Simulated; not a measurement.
# PtC (model cell, started as rocksalt type), mode at q = (0, 0.25, 0.25) of 512.0i cm⁻¹, pattern of space group no. 51: energy from the parent against largest atomic shift, fitted and tested on a withheld row

System: PtC (model cell, started as rocksalt type), mode at q = (0, 0.25, 0.25) of 512.0i cm⁻¹, pattern of space group no. 51, 4 Pt and 4 C in the cell. Cell as run: a = 3.123, b = 3.123, c = 8.833 Å, angles 90.0, 90.0, 90.0°, 8 atoms. From the study “PtC (model cell, started as rocksalt type): following an unstable mode”.

Method: DFT PBEsol, scalar-relativistic, plane waves, PAW. Settings shared by all rows: cutoff 420 eV, Methfessel-Paxton occupations, smearing width 0.2 eV. Each path keeps the symmetry of its pattern, so a lower phase may lie along a pattern not tried. Spin-orbit coupling is left out, which can matter for the heavy elements here. The starting cell was built on a prototype and not taken from a measurement, so the phase need not exist.

Computed values, one withheld:

| largest atomic shift (Å) | energy from the parent (meV/atom) |
| --- | --- |
| 0 | 0.00 |
| 0.04 | -2.62 |
| 0.08 | -9.61 |
| 0.14 | -23.57 |
| 0.22 | -37.12 |
| 0.32 | ? |
| 0.45 | 47.92 |

Q: What energy from the parent should the row at largest atomic shift = 0.32 Å hold? Fit a suitable law to the other rows.

**Law.** Measured from the parent, where it is zero, the energy is expanded in even powers of the amplitude, as for a mode whose two signs are alike. In symbols, E = c2 u² + c4 u⁴ + c6 u⁶, with energy from the parent in meV/atom.

**Fit.** Least squares on 5 rows gives c2 = -1564.02, c4 = 18866.2 and c6 = -49254.8.

| largest atomic shift (Å) | computed | fit | computed − fit |
| --- | --- | --- | --- |
| 0.04 | -2.62 | -2.454 | -0.166 |
| 0.08 | -9.61 | -9.250 | -0.360 |
| 0.14 | -23.57 | -23.778 | 0.208 |
| 0.22 | -37.12 | -37.088 | -0.032 |
| 0.45 | 47.92 | 47.918 | 0.002 |

The quadratic term is negative, so the parent is unstable along this mode; the fit's minimum lies at u = 0.228 Å, 37.2 meV/atom down.

**Prediction.** At largest atomic shift = 0.32 Å the law predicts -15.216 meV/atom. The computed value is -28.64 meV/atom, 13.424 below the prediction (88.2 % of it). The row lies between fitted rows, so this is an interpolation. The miss is 67 times the rms residual of the fit, 0.201.

So the prediction fails: the law follows the fitted rows but not this one.

Measured cost of this study's runs, whether or not they are used above (PBEsol, PtC, cutoff 420 eV), all on 4 threads of Arm Neoverse V2, shared host:

| run | atoms | k-mesh | q-mesh | runs | wall time |
| --- | --- | --- | --- | --- | --- |
| SCF | 2 | 8×8×8 to 16×16×16 | – | 23 | 0.35 to 3.6 s each |
| cell relaxation | 2 | 8×8×8 to 18×18×18 | – | 9 | 1.4 s to 1.9 min each |
| DFPT phonons | 2 | 14×14×14 to 18×18×18 | various | 5 | 6.6 s to 4.3 min each |
| SCF | 8 | 10×10×4 | – | 21 | 2.8 to 7 s each |
| cell relaxation | 8 | 8×8×4 to 10×10×4 | – | 4 | 24 s to 2.2 min each |
| DFPT phonons | 8 | 8×8×4 to 10×10×4 | – | 2 | 1.7 to 3.1 min each |

[Hosts, paths, dates, database ids (printed as entryN), source tags and the programs' standing remarks are cut or masked in the printed files.]
